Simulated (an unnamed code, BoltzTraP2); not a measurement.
# Band extrema and thermoelectric coefficients of Mg2SO (invented, alpha-NaFeO2 type), part 2 of 3

Wanted: the gap, valleys, effective masses and constant-relaxation-time transport of Mg2SO (invented, alpha-NaFeO2 type).

unnamed code; DFT PBE, scalar-relativistic, plane waves, PAW.

So far, gap on the ground-state mesh (eV): step 2 (a first look on a coarse mesh) 3.12; step 3 (relaxing cell and atoms, k-mesh 9×9×9) 0.980. The relaxed cell has a = 3.361, c = 16.615 Å (conventional setting).

### Step 4. Relaxing the structure

Gaps and masses hang on the geometry, which is therefore relaxed at this level first.

File input.yaml:

```yaml
crystal:
  lattice:
    - [1.6803895159, 0.9701733393, 5.5383627505]
    - [-1.6803895159, 0.9701733393, 5.5383627505]
    - [0.0, -1.9403466787, 5.5383627505]
  atoms:
    - { symbol: O, position: [1.0, 0.0, 0.0] }
    - { symbol: S, position: [0.5, 0.5, 0.5] }
    - { symbol: Mg, position: [0.2613886581, 0.2613886581, 0.2613886581] }
    - { symbol: Mg, position: [0.7386113419, 0.7386113419, 0.7386113419] }
kpoints:
  mp_grid: { grid: [9, 9, 9] }
hamiltonian:
  xc: pbe
scf:
  occupations: { method: gaussian, width: 0.02 }
output:
  forces: true
  stress: true
  eigenvalues: true
  write_density: true
  write_potential: true
  elf: true
  volumetric_format: npy
relax:
  adjacent_minimum: "off"
  f_tol: 0.005
  max_steps: 80
  cell: { stress_tol: 0.05 }
```

The run is started by

```console
$ dft run input.yaml --threads 2 --pin off --max-ram 5120MiB --backend cpu --events-out ev --progress --plain --runs-dir out
```

Numbers of over 12 decimals in the logs are rounded to 6 here.

What it wrote:

```text
[...]
Crystal: 4 atoms, lattice volume = 54.174 Å³
Basis set: ecut = 420 eV, 1075 PW (Γ), FFT grids on a1−a2, a2, −a2+a3, exchange–correlation on 48×80×48 points (8 copies of the dense FFT grid, shifted against one another)
Bands: 20, of which v1, the nominal top of the filled ones, is band 16 counted from 1 (15 counted from 0)
Symmetry: 12 space group operations
[...]
k-points: 85 of 729
[...]
SCF iter   1: F=—  HF=-5321.982299 eV  |F-HF|=—  |Δ(HF+E_count)|=         —  Δρ=1.32e-3  dr2=1.16e-3  ethr=1.77e-3  ⟨swp⟩=6.2  Hψ=8205  notcnv=0
[...]
SCF iter   6: F=-5321.980262 eV  HF=-5321.980262 eV  |F-HF|=4.73e-10  |Δ(HF+E_count)|=   7.58e-9  Δρ=1.87e-6  dr2=1.04e-9  ethr=5.88e-11  ⟨swp⟩=5.0  Hψ=9493  notcnv=0
SCF 1 converged in 6 iterations: F = -5321.980262 eV  dr2 = 1.04e-9
[...]
relax step   1: F+E_penalty+E_count = -5321.98026199 eV  Δ(F+E_penalty+E_count) = +0.000e0 eV  max|allowed force component| = 3.096e-2 eV/Å  Δτ_max = 0.0000 Å  P = +0.488 GPa  Ω = 54.174 Å³  (6 SCF iters, dr2 threshold 1.00e-7 eV, accepted)
Crystal: 4 atoms, lattice volume = 54.343 Å³
[...]
SCF iter   6: F=-5321.980403 eV  HF=-5321.980403 eV  |F-HF|=9.09e-13  |Δ(HF+E_count)|=  4.73e-11  Δρ=9.89e-8  dr2=2.59e-12  ethr=1.09e-12  ⟨swp⟩=4.1  Hψ=8654  notcnv=0
SCF 2 converged in 6 iterations: F = -5321.980403 eV  dr2 = 2.59e-12
relax step   2: F+E_penalty+E_count = -5321.98040265 eV  Δ(F+E_penalty+E_count) = -1.407e-4 eV  max|allowed force component| = 4.749e-3 eV/Å  Δτ_max = 0.0019 Å  P = +0.150 GPa  Ω = 54.343 Å³  energy of the carried Pulay correction = -2.334e-4 eV  (6 SCF iters, dr2 threshold 4.00e-7 eV, accepted)
Crystal: 4 atoms, lattice volume = 54.439 Å³
[...]
SCF iter   6: F=-5321.980313 eV  HF=-5321.980313 eV  |F-HF|=1.82e-12  |Δ(HF+E_count)|=  2.91e-11  Δρ=4.54e-8  dr2=8.59e-13  ethr=1.00e-12  ⟨swp⟩=4.1  Hψ=8346  notcnv=0
SCF 3 converged in 6 iterations: F = -5321.980313 eV  dr2 = 8.59e-13
relax step   3: F+E_penalty+E_count = -5321.98031331 eV  Δ(F+E_penalty+E_count) = +8.934e-5 eV  max|allowed force component| = 2.868e-3 eV/Å  Δτ_max = 0.0007 Å  P = -0.024 GPa  Ω = 54.439 Å³  energy of the carried Pulay correction = -3.668e-4 eV  (6 SCF iters, dr2 threshold 1.27e-7 eV, accepted)
[...]
relax step   4: F+E_penalty+E_count = -5321.98033655 eV  Δ(F+E_penalty+E_count) = -2.323e-5 eV  max|allowed force component| = 3.199e-4 eV/Å  Δτ_max = 0.0002 Å  P = -0.002 GPa  Ω = 54.426 Å³  energy of the carried Pulay correction = -3.493e-4 eV  (6 SCF iters, accepted)
[...]
SCF iter   1: F=—  HF=-5321.980605 eV  |F-HF|=—  |Δ(HF+E_count)|=         —  Δρ=5.58e-5  dr2=7.03e-8  ethr=4.51e-7  ⟨swp⟩=3.0  Hψ=12177  notcnv=0
eigensolver tolerance schedule: the retry pair's looser diagonalisation over-reported the residual by 2052.71 of it (diagonalisation noise at 0.43 of the residual, at the tolerance the schedule requests for it); recorded, not acted on — ethr = c·dr2/N_el stays at c = 1.0e-1
[...]
SCF iter   2: F=—  HF=-5321.980664 eV  |F-HF|=—  |Δ(HF+E_count)|=   5.86e-5  Δρ=2.75e-5  dr2=1.49e-8  ethr=2.20e-10  ⟨swp⟩=2.0  Hψ=3054  notcnv=0
[...]
SCF iter   8: F=-5321.980667 eV  HF=-5321.980667 eV  |F-HF|=9.09e-13  |Δ(HF+E_count)|=  9.09e-13  Δρ=5.24e-10  dr2=1.87e-16  ethr=1.00e-12  ⟨swp⟩=2.8  Hψ=5080  notcnv=0
SCF 5 converged in 8 iterations: F = -5321.980667 eV  dr2 = 1.87e-16
relax step   5: F+E_penalty+E_count = -5321.98066699 eV  Δ(F+E_penalty+E_count) = -3.304e-4 eV  max|allowed force component| = 3.021e-4 eV/Å  Δτ_max = 0.0000 Å  P = +0.010 GPa  Ω = 54.426 Å³  stress off target by 2.64e-2 GPa  SCF on the basis re-selected at this cell (its energy is not comparable with the rows above)  (8 SCF iters)
[...]
SCF converged after 8 iterations
Free energy (F): -5321.980667 eV
[...]
Internal energy: -5321.980667 eV  (E = F + TS)
E sigma→0 (E₀):  -5321.980667 eV
Fermi energy:    8.692078 eV
[...]
--- Forces (eV/Å), atoms counted from 1 ---
  atom   1  O      0.00000000    -0.00000000    -0.00000000
  atom   2  S     -0.00000000    -0.00000000    -0.00000000
  atom   3  Mg     0.00000000    -0.00000000     0.00030213
  atom   4  Mg    -0.00000000     0.00000000    -0.00030213
  max |Σ_I F_I| component: 2.56e-30 eV/Å
--- Stress (GPa, compression-positive) ---
        0.001340       0.000000      -0.000000
        0.000000       0.001340      -0.000000
       -0.000000      -0.000000       0.026441
  P = ⅓ Tr σ = 0.0097 GPa (0.097 kbar)
--- Band table (eV; the first three rows and the last of 85) ---
  k-point 0: bands = [... 12 lower, 5.3385, 6.6258, 8.2152, 8.2152, 9.1687, 14.0766, 16.4828, 16.4828]
  k-point 1: bands = [... 12 lower, 5.2802, 6.5471, 7.3465, 8.0299, 9.7668, 14.7569, 15.8535, 16.6197]
  k-point 2: bands = [... 12 lower, 5.1378, 5.7198, 6.3153, 7.6173, 10.9669, 14.1899, 14.9905, 16.9104]
  k-point 84: bands = [... 12 lower, 5.2594, 5.2896, 7.4142, 7.9969, 11.5166, 14.2301, 14.8890, 16.2259]
--- Relaxed structure (4 steps of the walk, 4 accepted, 1 SCFs on fresh bases) ---
[...]
cell:  # Å, volume = 54.4264 Å³
    - [1.683135, 0.971759, 5.546011]
    - [-1.683135, 0.971759, 5.546011]
    - [0, -1.943517, 5.546011]
  atoms:
    - { symbol: O, position: [1.0, -5.551115123125783e-17, 0.0] }
    - { symbol: S, position: [0.500000, 0.500000, 0.500000] }
    - { symbol: Mg, position: [0.261470, 0.261470, 0.261470] }
    - { symbol: Mg, position: [0.738530, 0.738530, 0.738530] }
```

Wall time 6.6 s (2 threads of Intel Xeon 6975P-C (Granite Rapids), shared host); peak memory 0.46 GiB; 13 s of CPU time.

Relaxation path:

```tsv
step	energy less that of the first step (eV)	largest force component (eV/Å)	pressure (GPa)	volume (Å³)
1	0.0000	0.0310	0.49	54.17
2	-0.0001	0.0047	0.15	54.34
3	-0.0001	0.0029	-0.02	54.44
4	-0.0001	0.0003	0.00	54.43
5*	-0.0004	0.0003	0.01	54.43
```

Relaxation steps marked * repeat the geometry before them on a plane-wave basis chosen anew for their cell, so energy and pressure can jump there.

Forces are held to the 12 operations that the run works with; a distortion that breaks them can't arise in this run.

```tsv
conventional cell, symmetrised	before	after	change
a (Å)	3.361	3.366	+0.2 %
b (Å)	3.361	3.366	+0.2 %
c (Å)	16.615	16.638	+0.1 %
volume (Å³/atom)	13.54	13.61	+0.5 %
```

Final coordinates:

```xyz
4
Lattice="1.6831 0.9718 5.5460 -1.6831 0.9718 5.5460 0.0000 -1.9435 5.5460" Properties=species:S:1:pos:R:3 pbc="T T T"
O     1.6831    0.9718    5.5460
S     0.0000    0.0000    8.3190
Mg    0.0000    0.0000    4.3503
Mg    0.0000    0.0000   12.2877
```

This step gave:

- free energy: -5321.9807 eV
- pressure: 0.009707 GPa
- energy per atom: -1330.4952 eV
- volume per atom: 13.61 Å³
- gap on the ground-state mesh: 0.9535 eV
- direct gap on the ground-state mesh: 0.9535 eV

ELF in the ac plane of the conventional cell at fractional y = 0.000, with atoms of O and S and Mg within 0.2 Å of it. It is the smooth field of the valence electrons, not physical close to the nuclei.

Values, 24 rows by 14 columns, each cell a mean:
```
0.69 0.74 0.77 0.68 0.49 0.25 0.11 0.06 0.12 0.33 0.56 0.72 0.78 0.73
0.43 0.40 0.32 0.22 0.12 0.07 0.05 0.05 0.05 0.08 0.15 0.25 0.35 0.41
0.05 0.06 0.11 0.21 0.34 0.44 0.47 0.48 0.47 0.42 0.31 0.18 0.09 0.06
0.06 0.09 0.21 0.43 0.64 0.77 0.82 0.83 0.81 0.73 0.58 0.38 0.18 0.09
0.07 0.09 0.19 0.40 0.61 0.73 0.77 0.78 0.76 0.69 0.55 0.34 0.16 0.09
0.29 0.29 0.20 0.12 0.19 0.33 0.39 0.40 0.38 0.30 0.16 0.14 0.24 0.28
0.32 0.35 0.29 0.12 0.08 0.16 0.20 0.21 0.20 0.13 0.06 0.16 0.33 0.34
0.11 0.10 0.10 0.18 0.34 0.49 0.56 0.58 0.55 0.45 0.28 0.13 0.08 0.10
0.06 0.07 0.11 0.19 0.30 0.41 0.46 0.47 0.45 0.37 0.26 0.16 0.09 0.06
0.31 0.29 0.24 0.18 0.11 0.07 0.06 0.06 0.07 0.08 0.13 0.20 0.26 0.30
0.76 0.77 0.76 0.69 0.53 0.28 0.11 0.07 0.15 0.36 0.58 0.72 0.77 0.77
0.28 0.45 0.73 0.84 0.80 0.57 0.28 0.16 0.34 0.67 0.82 0.82 0.64 0.38
0.45 0.57 0.77 0.84 0.77 0.54 0.26 0.16 0.32 0.64 0.81 0.84 0.72 0.54
0.72 0.71 0.67 0.57 0.39 0.19 0.08 0.05 0.09 0.25 0.45 0.60 0.69 0.71
0.19 0.18 0.15 0.13 0.11 0.11 0.12 0.12 0.12 0.11 0.12 0.13 0.16 0.18
0.05 0.06 0.11 0.21 0.36 0.49 0.55 0.57 0.54 0.45 0.32 0.18 0.09 0.06
0.18 0.16 0.10 0.12 0.26 0.42 0.49 0.51 0.48 0.38 0.23 0.12 0.13 0.17
0.31 0.36 0.32 0.13 0.06 0.13 0.17 0.17 0.16 0.10 0.06 0.18 0.36 0.34
0.24 0.21 0.16 0.16 0.31 0.46 0.52 0.53 0.51 0.42 0.24 0.14 0.17 0.22
0.07 0.11 0.24 0.45 0.64 0.76 0.80 0.81 0.79 0.74 0.60 0.38 0.17 0.08
0.05 0.09 0.21 0.40 0.60 0.74 0.79 0.81 0.79 0.71 0.55 0.33 0.14 0.07
0.07 0.08 0.10 0.15 0.24 0.30 0.32 0.32 0.31 0.28 0.21 0.13 0.09 0.08
0.59 0.56 0.47 0.34 0.18 0.07 0.04 0.04 0.05 0.11 0.23 0.38 0.51 0.57
0.56 0.70 0.79 0.74 0.57 0.30 0.13 0.08 0.16 0.39 0.63 0.76 0.77 0.66
```
Columns run along a (3.4 Å), rows up along c (16.6 Å), edges of the conventional cell, whose origin can differ from the input's. Atoms in or near the plane, at fractional coordinates: O at (0.00, 0.00), S at (0.00, 0.50), Mg at (0.00, 0.26), Mg at (0.00, 0.74).

Electrostatic potential energy in the ac plane of the conventional cell at fractional y = 0.000, with atoms of O and S and Mg within 0.2 Å of it. With pseudopotentials it is smooth inside the atoms' cores, unlike the true potential.

Ten even steps from '_' (-42 eV) to '@' (12 eV), each cell a mean:
```
--==**@@@@@@@@@@@@@@@@%%++--
@@@@@@@@@@%%%%%%%%%%@@@@@@@@
@@@@@@@@@@@@%%%%%%@@@@@@@@@@
@@@@@@@@@@@@%%%%%%@@@@@@@@@@
%%%%@@@@@@@@@@@@@@@@@@@@@@%%
..::++##%%@@@@@@@@@@%%##==::
____--**%%@@@@@@@@@@%%**::__
####%%%%@@@@@@@@@@@@@@%%%%##
@@@@@@@@@@@@@@@@@@@@@@@@@@@@
@@@@@@@@@@%%%%%%%%%%@@@@@@@@
####%%@@@@@@@@@@@@@@@@@@%%##
--::--**%%@@@@@@@@@@%%++::--
----==##%%@@@@@@@@@@%%**----
%%%%@@@@@@@@%%%%%%@@@@@@@@%%
@@@@@@@@@@%%%%%%%%%%@@@@@@@@
@@@@@@@@@@@@@@@@@@@@@@@@@@@@
++**##%%@@@@@@@@@@@@@@%%##++
____::**%%@@@@@@@@@@%%++..__
--==**%%%%@@@@@@@@@@%%##++==
@@@@@@@@@@@@%%%%@@@@@@@@@@@@
@@@@@@@@@@@@%%%%@@@@@@@@@@@@
@@@@@@@@@@%%%%%%%%@@@@@@@@@@
@@@@@@@@@@%%%%%%%%%%@@@@@@@@
..::++%%@@@@@@@@@@@@@@%%==..
```
Columns run along a (3.4 Å; values clipped at the 3rd and 97th percentile), rows up along c (16.6 Å), edges of the conventional cell, whose origin can differ from the input's. Atoms in or near the plane, at fractional coordinates: O at (0.00, 0.00), S at (0.00, 0.50), Mg at (0.00, 0.26), Mg at (0.00, 0.74).

Valence density in the ac plane of the conventional cell at fractional y = 0.000, with atoms of O and S and Mg within 0.2 Å of it. It is the smooth field of the valence electrons, not physical close to the nuclei.

Values in e/Å³, 24 rows by 14 columns, each cell a mean:
```
 4  3  1  1  0  0  0  0  0  0  0  1  2  3
 0  0  0  0  0  0  0  0  0  0  0  0  0  0
 0  0  0  0  0  0  0  0  0  0  0  0  0  0
 0  0  0  0  0  0  0  1  0  0  0  0  0  0
 0  0  0  0  0  0  0  0  0  0  0  0  0  0
 9  6  1  0  0  0  0  0  0  0  0  0  2  7
18 11  3  0  0  0  0  0  0  0  0  1  5 13
 0  0  0  0  0  0  0  0  0  0  0  0  0  0
 0  0  0  0  0  0  0  0  0  0  0  0  0  0
 0  0  0  0  0  0  0  0  0  0  0  0  0  0
 1  1  0  0  0  0  0  0  0  0  0  0  1  1
 1  1  1  1  1  0  0  0  0  0  1  1  1  1
 1  1  1  1  0  0  0  0  0  0  1  1  1  1
 0  0  0  0  0  0  0  0  0  0  0  0  0  0
 0  0  0  0  0  0  0  0  0  0  0  0  0  0
 0  0  0  0  0  0  0  0  0  0  0  0  0  0
 2  1  0  0  0  0  0  0  0  0  0  0  0  1
22 13  3  0  0  0  0  0  0  0  0  1  6 16
 4  2  1  0  0  0  0  0  0  0  0  0  1  3
 0  0  0  0  0  0  0  1  0  0  0  0  0  0
 0  0  0  0  0  0  0  0  0  0  0  0  0  0
 0  0  0  0  0  0  0  0  0  0  0  0  0  0
 1  0  0  0  0  0  0  0  0  0  0  0  0  0
 5  4  2  1  0  0  0  0  0  0  0  1  3  5
```
Columns run along a (3.4 Å), rows up along c (16.6 Å), edges of the conventional cell, whose origin can differ from the input's. Atoms in or near the plane, at fractional coordinates: O at (0.00, 0.00), S at (0.00, 0.50), Mg at (0.00, 0.26), Mg at (0.00, 0.74).

### Step 5. Tighter thresholds

The runs that follow take small differences, which need a base closer to rest than an ordinary relaxation gives.

File input.yaml:

```yaml
crystal:
  lattice:
    - [1.6831351481, 0.9717585308, 5.5460111718]
    - [-1.6831351481, 0.9717585308, 5.5460111718]
    - [0.0, -1.9435170617, 5.5460111717]
  atoms:
    - { symbol: O, position: [1.0, 0.0, 0.0] }
    - { symbol: S, position: [0.5, 0.5, 0.5] }
    - { symbol: Mg, position: [0.2614700829, 0.2614700829, 0.2614700829] }
    - { symbol: Mg, position: [0.7385299171, 0.7385299171, 0.7385299171] }
kpoints:
  mp_grid: { grid: [9, 9, 9] }
hamiltonian:
  xc: pbe
scf:
  occupations: { method: fixed }
output:
  forces: true
  stress: true
  eigenvalues: true
relax:
  adjacent_minimum: "off"
  f_tol: 0.001
  max_steps: 60
  cell: { stress_tol: 0.01 }
```

What it wrote:

```text
[...]
Crystal: 4 atoms, lattice volume = 54.426 Å³
Basis set: ecut = 420 eV, 1075 PW (Γ), FFT grids on a1−a3, a2−a3, a3, exchange–correlation on 48×48×80 points (8 copies of the dense FFT grid, shifted against one another)
Bands: 20, of which v1, the nominal top of the filled ones, is band 16 counted from 1 (15 counted from 0)
Symmetry: 12 space group operations
[...]
cell:  # Å, volume = 54.4308 Å³
    - [1.683092, 0.971733, 5.546753]
    - [-1.683092, 0.971733, 5.546753]
    - [0, -1.943467, 5.546753]
  atoms:
    - { symbol: O, position: [1.0, 5.551115123125783e-17, 5.551115123125783e-17] }
    - { symbol: S, position: [0.500000, 0.500000, 0.500000] }
    - { symbol: Mg, position: [0.261471, 0.261471, 0.261471] }
    - { symbol: Mg, position: [0.738529, 0.738529, 0.738529] }
[key lines of the parts left out:]
SCF converged after 6 iterations
Free energy (F): -5321.980665 eV
Fermi energy:    8.215284 eV
P = ⅓ Tr σ = 0.0012 GPa (0.012 kbar)
```

Wall time 4.6 s (2 threads); peak memory 0.44 GiB; 8.7 s of CPU time.

Little changed from the start: no atom moved by 0.005 Å and no cell edge by 0.1 %.

This step gave:

* pressure: 0.001169 GPa
* gap on the ground-state mesh: 0.9519 eV
* direct gap on the ground-state mesh: 0.9519 eV

### Step 6. Bands over the whole zone

A mesh of 18×18×18 points at fixed density shows where the extrema lie and feeds the interpolation.

File input.yaml:

```yaml
crystal:
  lattice:
    - [1.683091533, 0.9717333496, 5.546753128]
    - [-1.683091533, 0.9717333496, 5.546753128]
    - [0.0, -1.9434666994, 5.5467531279]
  atoms:
    - { symbol: O, position: [1.0, 0.0, 0.0] }
    - { symbol: S, position: [0.5, 0.5, 0.5] }
    - { symbol: Mg, position: [0.2614709177, 0.2614709177, 0.2614709177] }
    - { symbol: Mg, position: [0.7385290823, 0.7385290823, 0.7385290823] }
kpoints:
  mp_grid: { grid: [9, 9, 9] }
  band_path:
    path:
      - [[0.0, 0.0, 0.0], [0.5, 0.5, 0.5], [0.81287241, 0.18712759, 0.5]]
      - [[0.5, -0.18712759, 0.18712759], [0.5, 0.0, 0.0], [0.0, 0.0, 0.0], [0.3435638, -0.3435638, 0.0]]
      - [[0.6564362, 0.0, 0.3435638], [0.5, 0.0, 0.5], [0.0, 0.0, 0.0]]
    npoints: 8
hamiltonian:
  xc: pbe
scf:
  occupations: { method: gaussian, width: 0.01 }
  n_extra_bands: 10
output:
  eigenvalues: true
  boltztrap: { nscf_kmesh: [18, 18, 18] }
checkpoint:
  read: start.run
  write: ck
  compress: false
  write_wavefunctions: false
  write_every: 100000
```

What it wrote:

```text
Warning: checkpoint.read: basis.xc_grid differs: saved 2, current 1 (points along each axis for each point of the dense box; where the key is left out runs that use forces, runs that use the stress, dielectric runs by a finite field, finite-displacement phonons, runs of phonons.displacement_patterns under a GGA or a meta-GGA, phonons by method: dfpt, dielectric runs by the response, runs on support functions, runs on [...]
[...]
Crystal: 4 atoms, lattice volume = 54.431 Å³
Basis set: ecut = 420 eV, 1075 PW (Γ), FFT grids on a1−a3, a2−a3, a3
Bands: 26, of which v1, the nominal top of the filled ones, is band 16 counted from 1 (15 counted from 0)
Symmetry: 12 space group operations
[...]
k-points: 85 of 729
[...]
SCF iter   7: F=-5321.980695 eV  HF=-5321.980695 eV  |F-HF|=1.82e-12  |Δ(HF+E_count)|=  1.82e-12  Δρ=8.66e-9  dr2=1.41e-14  ethr=1.00e-12  ⟨swp⟩=1.0  Hψ=4760  notcnv=0
SCF 1 converged in 7 iterations: F = -5321.980695 eV  dr2 = 1.41e-14
[...]
NSCF: frozen V_eff on 59 k-points
[...]
SCF converged after 7 iterations
Free energy (F): -5321.980695 eV
[...]
Internal energy: -5321.980695 eV  (E = F + TS)
E sigma→0 (E₀):  -5321.980695 eV
Fermi energy:    8.691315 eV
[...]
--- Band table (eV; the first three rows and the last of 85) ---
  k-point 0: bands = [... 12 lower, 5.3377, 6.6240, 8.2153, 8.2153, 9.1672, 14.0766, 16.4832, 16.4832, ... 6 higher]
  k-point 1: bands = [... 12 lower, 5.2793, 6.5453, 7.3466, 8.0300, 9.7654, 14.7570, 15.8535, 16.6193, ... 6 higher]
  k-point 2: bands = [... 12 lower, 5.1369, 5.7197, 6.3138, 7.6174, 10.9654, 14.1897, 14.9897, 16.9078, ... 6 higher]
  k-point 84: bands = [... 12 lower, 5.2583, 5.2888, 7.4142, 7.9970, 11.5151, 14.2275, 14.8890, 16.2260, ... 6 higher]
```

The job ended after 6.9 s (2 threads; peak memory 0.63 GiB).

Electronic bands along the path, in eV, zero at the Fermi level of the run; v1 is the highest filled band, c1 the lowest empty one:

```tsv
point	v4	v3	v2	v1	c1	c2	c3
Γ	-3.35	-2.07	-0.48	-0.48	0.48	5.38	7.79
halfway	-3.35	-3.07	-0.50	-0.50	1.46	5.47	6.92
T	-3.34	-3.34	-0.53	-0.53	2.45	5.51	5.66
halfway	-3.80	-3.29	-2.81	-1.66	3.92	5.16	5.97
H2	-4.72	-4.13	-3.21	-2.77	3.96	5.08	5.17
jump to H0	-4.72	-4.13	-3.21	-2.77	3.96	5.08	5.17
halfway	-4.58	-4.20	-3.16	-2.82	4.46	5.61	5.68
L	-4.02	-3.81	-3.64	-1.74	3.94	4.91	4.94
halfway	-3.60	-3.38	-2.46	-1.18	2.60	5.23	6.04
Γ	-3.35	-2.07	-0.48	-0.48	0.48	5.38	7.79
halfway	-3.89	-3.78	-2.60	-1.73	3.06	5.18	7.00
S0	-4.97	-4.13	-3.24	-2.79	4.06	5.05	5.20
jump to S2	-4.97	-4.13	-3.24	-2.79	4.06	5.05	5.20
halfway	-4.37	-3.34	-2.67	-2.52	2.96	4.47	5.83
F	-3.87	-3.44	-2.40	-1.61	2.42	4.08	4.23
halfway	-3.62	-3.43	-2.26	-1.12	2.49	5.06	5.90
Γ	-3.35	-2.07	-0.48	-0.48	0.48	5.38	7.79
```

The electronic bands as a text plot (rows in eV, shown from -5.8 to 4.2 only; labels by their first letter):

```
    4.0 |         +++  +    +++++            ++   +   +++
    3.6 |        +   ++                            +
    3.2 |       +                +          +
    2.8 |     ++                  +                 ++  +++
    2.3 |    +                             +          ++   ++
    1.9 |   +                      +                         +
    1.5 |  +                             ++
    1.1 |                           +                         +
    0.7 |++                          ++++                      ++
    0.3 |
   -0.2 |
   -0.6 |*******                    *****                     ***
   -1.0 |     ****                **    ***                ***
   -1.4 |       *               **  *      *           ****   *
   -1.8 |         *          ***         ** *         *
   -2.3 |**      * **       *     ********** ***     ************
   -2.7 |         *  **** **     *         **   *****        *
   -3.1 |  *      **********    *            **   **
   -3.5 |*********    *     **** ***********   *** ****** *******
   -3.9 |   **    ***  *   ******   *    ** *     *   *****   *
   -4.4 |     *****  ** * **  ** * *       * *****  **       *
   -4.8 |          **  ****     * *            *****       **
   -5.2 |            *  ***      *          *** ****      *
   -5.6 |             **   *****                    ******
         Γ   T        H|H    L         Γ         S|S   F        Γ
```

On this path the gap is direct, 0.95 eV, with the valence top at Γ and the conduction bottom at Γ.

(Continued in part 3 of 3.)

[Launcher and loader lines and one remark on files are left out of these logs.]

[Logs are printed without paths, hosts, clocks, repeated set-up lines and the standing remarks that a program may print on its own settings, such as how far it seeks lower states.]

[Hosts, paths, dates, database ids (printed as entryN), source tags and the programs' standing remarks are cut or masked in the printed files.]
